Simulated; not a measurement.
# Simulated STM of Ir(111)-(2x1)-Na surface alloy, part 2 of 2

What would an STM show on Ir(111)-(2x1)-Na surface alloy at several biases?

Plane-wave DFT, PBE, built-in PAW (the session's first sound run).

So far, work function, upper face (eV): step 2 (relaxing the slab) 3.21; step 3 (band densities for the images) 3.24.

### 4. Varying the input

A run with a changed input: it repeats the earlier run that gave the images with kpoints.mp_grid.grid from [12, 24, 1] to [3, 6, 1]; its output block differs too.

input.yaml

```yaml
crystal:
  lattice:
    - [5.4305800795, 0.0, 0.0]
    - [1.3576450199, 2.3515101531, 0.0]
    - [0.0, 0.0, 24.3510751011]
  atoms:
    - { symbol: Ir, position: [0.0, 0.0, 0.3490605636] }
    - { symbol: Ir, position: [0.5, 0.0, 0.3490605636] }
    - { symbol: Ir, position: [0.16666667, 0.33333333, 0.4401047999] }
    - { symbol: Ir, position: [0.66666667, 0.33333333, 0.4401047999] }
    - { symbol: Ir, position: [0.3305644447, 0.6694355553, 0.5307406958] }
    - { symbol: Ir, position: [0.8278711179, 0.6721288821, 0.5318178446] }
    - { symbol: Ir, position: [0.0226146991, -0.0226146991, 0.6184943244] }
    - { symbol: Na, position: [0.5189059517, -0.0189059517, 0.662938516] }
kpoints:
  mp_grid: { grid: [3, 6, 1] }
hamiltonian:
  xc: pbe
scf:
  occupations: { method: fermi_dirac, width: 0.05 }
  convergence: { dr2_threshold: 1.0e-09 }
  n_extra_bands: 18
efield:
  axis: 3
  dipole_correction: true
  ramp_position: 0.97
  ramp_width: 0.06
output:
  band_densities: [{ e_range: [-1.0, 0] }, { e_range: [0, 1.0] }]
  write_potential: true
  write_density: true
  volumetric_format: npy
```

Command:

```console
> dft run input.yaml --threads 4 --pin off --max-ram 6144MiB --backend cpu --events-out ev --progress --plain --runs-dir out
```

Run time: 8.1 s. Hardware: 4 threads of Arm Neoverse V2, shared host; peak memory 0.85 GiB.

```
                                  quantity  this run  earlier run  difference
            work function, upper face (eV)     3.258        3.243       0.015
            work function, lower face (eV)     5.477        5.486     -0.0084
             dipole along the normal (e·Å)    0.1567       0.1583     -0.0017
              decay constant at -1 V (Å⁻¹)    0.9842       0.9642       0.020
corrugation at -1 V, setpoint from 3 Å (Å)   0.06994      0.06396      0.0060
              decay constant at +1 V (Å⁻¹)    0.8612       0.8759      -0.015
corrugation at +1 V, setpoint from 3 Å (Å)    0.2320       0.2018       0.030
```

What moves beyond 0.01 in its unit (for the dipole 0.5 % and 5e-5 e·Å, for corrugations under 0.1 Å a tenth of their size): corrugation at +1 V, setpoint from 3 Å (+0.0302 Å), dipole along the normal (-0.00165 e·Å), decay constant at -1 V (+0.02 Å⁻¹), work function, upper face (+0.015 eV) and decay constant at +1 V (-0.0147 Å⁻¹).

The change shows in the results, which are not taken further.

### 5. The same run with other settings: scf.convergence.dr2_threshold = 1e-06

Another changed input: it repeats the earlier run that gave the images with scf.convergence.dr2_threshold from 1e-09 to 1e-06; its output block differs too.

Edit input.yaml of step 4 so:

```diff
@@ -15,3 +15,3 @@
 kpoints:
-  mp_grid: { grid: [3, 6, 1] }
+  mp_grid: { grid: [12, 24, 1] }
 hamiltonian:
@@ -20,3 +20,3 @@
   occupations: { method: fermi_dirac, width: 0.05 }
-  convergence: { dr2_threshold: 1.0e-09 }
+  convergence: { dr2_threshold: 1.0e-06 }
   n_extra_bands: 18
```

Run time: 74 s. Hardware: 4 threads; peak memory 2.3 GiB.

This step gave:

- work function, upper face: 3.249 eV
- work function, lower face: 5.478 eV
- dipole along the normal: 0.1573 e·Å
- decay constant at -1 V: 0.9640 Å⁻¹
- decay constant at +1 V: 0.8757 Å⁻¹
- step between the vacuum levels: -2.229 eV

Tip height over the top atom over a1 and a2. Constant current at the density 4.478e-04 e/Å^3, sample bias -1 V.

Ten even steps from '0' (2.966 Å) to '9' (3.030 Å):
```
99998653200001245789
99998753210001245789
99998754210001245678
99998754210001235678
99998764310001235678
89988764321001235678
88888764321011245677
88887754321112245677
88887654321112345677
88877654321112345677
88777654321112345677
88776553221112346778
88776543211112356778
88876543211112356788
98876543210012356788
99876542110012356789
99887542100012356789
99987542100002346789
99987643100001346789
99987653100001246789
```
Columns: a1 from 0 to 0.95; rows upwards: a2 from 0 to 0.95.

Tip height over the top atom over a1 and a2. Constant current at the density 4.145e-04 e/Å^3, sample bias +1 V.

Values in Å, 12 rows by 16 columns, each cell a mean:
```
2.96 2.94 2.93 2.94 2.95 2.97 2.99 3.02 3.04 3.05 3.06 3.06 3.05 3.03 3.01 2.98
2.95 2.94 2.94 2.94 2.96 2.98 3.00 3.02 3.04 3.06 3.06 3.06 3.04 3.02 3.00 2.97
2.94 2.93 2.93 2.94 2.96 2.98 3.01 3.03 3.05 3.06 3.06 3.06 3.04 3.01 2.99 2.96
2.93 2.92 2.92 2.94 2.96 2.99 3.01 3.04 3.06 3.07 3.07 3.06 3.04 3.01 2.98 2.95
2.92 2.91 2.91 2.93 2.95 2.98 3.01 3.04 3.06 3.08 3.08 3.07 3.04 3.01 2.98 2.95
2.91 2.90 2.90 2.91 2.95 2.98 3.01 3.04 3.07 3.08 3.08 3.07 3.05 3.02 2.98 2.95
2.91 2.89 2.89 2.90 2.93 2.97 3.00 3.04 3.07 3.08 3.09 3.08 3.06 3.03 2.99 2.95
2.92 2.90 2.89 2.90 2.93 2.96 3.00 3.03 3.06 3.08 3.09 3.08 3.07 3.04 3.00 2.96
2.93 2.91 2.89 2.90 2.92 2.95 2.99 3.02 3.06 3.08 3.09 3.09 3.07 3.04 3.01 2.97
2.94 2.92 2.91 2.90 2.92 2.95 2.98 3.01 3.05 3.07 3.08 3.08 3.07 3.05 3.02 2.98
2.95 2.93 2.92 2.91 2.93 2.95 2.98 3.01 3.04 3.06 3.07 3.08 3.06 3.04 3.02 2.99
2.96 2.94 2.93 2.93 2.94 2.96 2.98 3.01 3.04 3.06 3.07 3.07 3.06 3.04 3.01 2.99
```
Columns: a1 from 0 to 0.95; rows upwards: a2 from 0 to 0.95.

```
                                  quantity  this run  earlier run  difference
            work function, upper face (eV)     3.249        3.243      0.0068
            work function, lower face (eV)     5.478        5.486     -0.0074
             dipole along the normal (e·Å)    0.1573       0.1583     -1.0e-3
              decay constant at -1 V (Å⁻¹)    0.9640       0.9642     -1.9e-4
corrugation at -1 V, setpoint from 3 Å (Å)   0.06379      0.06396     -1.7e-4
              decay constant at +1 V (Å⁻¹)    0.8757       0.8759     -2.3e-4
corrugation at +1 V, setpoint from 3 Å (Å)    0.2021       0.2018      2.6e-4
```

What moves beyond 0.01 in its unit (for the dipole 0.5 % and 5e-5 e·Å, for corrugations under 0.1 Å a tenth of their size): dipole along the normal (-0.001 e·Å).

### 6. What came out

| Quantity | Value |
| --- | --- |
| work function | 3.24 eV |
| filled states, sample bias -0.3 V, setpoint the mean density at 3 Å | corrugation 0.072 Å, highest over Ir |
| filled states, sample bias -0.3 V, setpoint the mean density at 4.5 Å | corrugation 0.039 Å, highest over Ir |
| filled states, sample bias -1 V, setpoint the mean density at 3 Å | corrugation 0.064 Å, highest over Ir |
| filled states, sample bias -1 V, setpoint the mean density at 4.5 Å | corrugation 0.030 Å, highest over Ir |
| filled states, sample bias -2 V, setpoint the mean density at 3 Å | corrugation 0.031 Å, highest over Ir |
| filled states, sample bias -2 V, setpoint the mean density at 4.5 Å | corrugation 0.016 Å, highest over Ir |
| empty states, sample bias +0.3 V, setpoint the mean density at 3 Å | corrugation 0.074 Å, highest 1.4 Å off the nearest upper atom (Na) |
| empty states, sample bias +0.3 V, setpoint the mean density at 4.5 Å | corrugation 0.031 Å, highest 1.3 Å off the nearest upper atom (Na) |
| empty states, sample bias +1 V, setpoint the mean density at 3 Å | corrugation 0.20 Å, highest 1.5 Å off the nearest upper atom (Na) |
| empty states, sample bias +1 V, setpoint the mean density at 4.5 Å | corrugation 0.098 Å, highest 1.4 Å off the nearest upper atom (Na) |
| empty states, sample bias +2 V, setpoint the mean density at 3 Å | corrugation 0.34 Å, highest 1.4 Å off the nearest upper atom (Na) |
| empty states, sample bias +2 V, setpoint the mean density at 4.5 Å | corrugation 0.16 Å, highest 1.3 Å off the nearest upper atom (Na) |

The bright spots lie over Ir in the filled states and over a site between the upper atoms in the empty states, with corrugations from 0.016 to 0.34 Å. Between 3 and 5 Å the density falls as exp(−2κz) with κ from 0.69 to 0.99 Å⁻¹, so the current drops by a factor of 4.0 to 7.2 per ångström. The Tersoff-Hamann model takes an s-wave tip and leaves out forces between tip and sample. The in-plane cell was held at the value typed in, not relaxed. Spin-orbit coupling is left out, which matters for the bands of elements this heavy.

[Logs are printed without paths, hosts, clocks, repeated set-up lines and the standing remarks that a program may print on its own settings, such as how far it seeks lower states.]

[Hosts, paths, dates, database ids (printed as entryN), source tags and the programs' standing remarks are cut or masked in the printed files.]
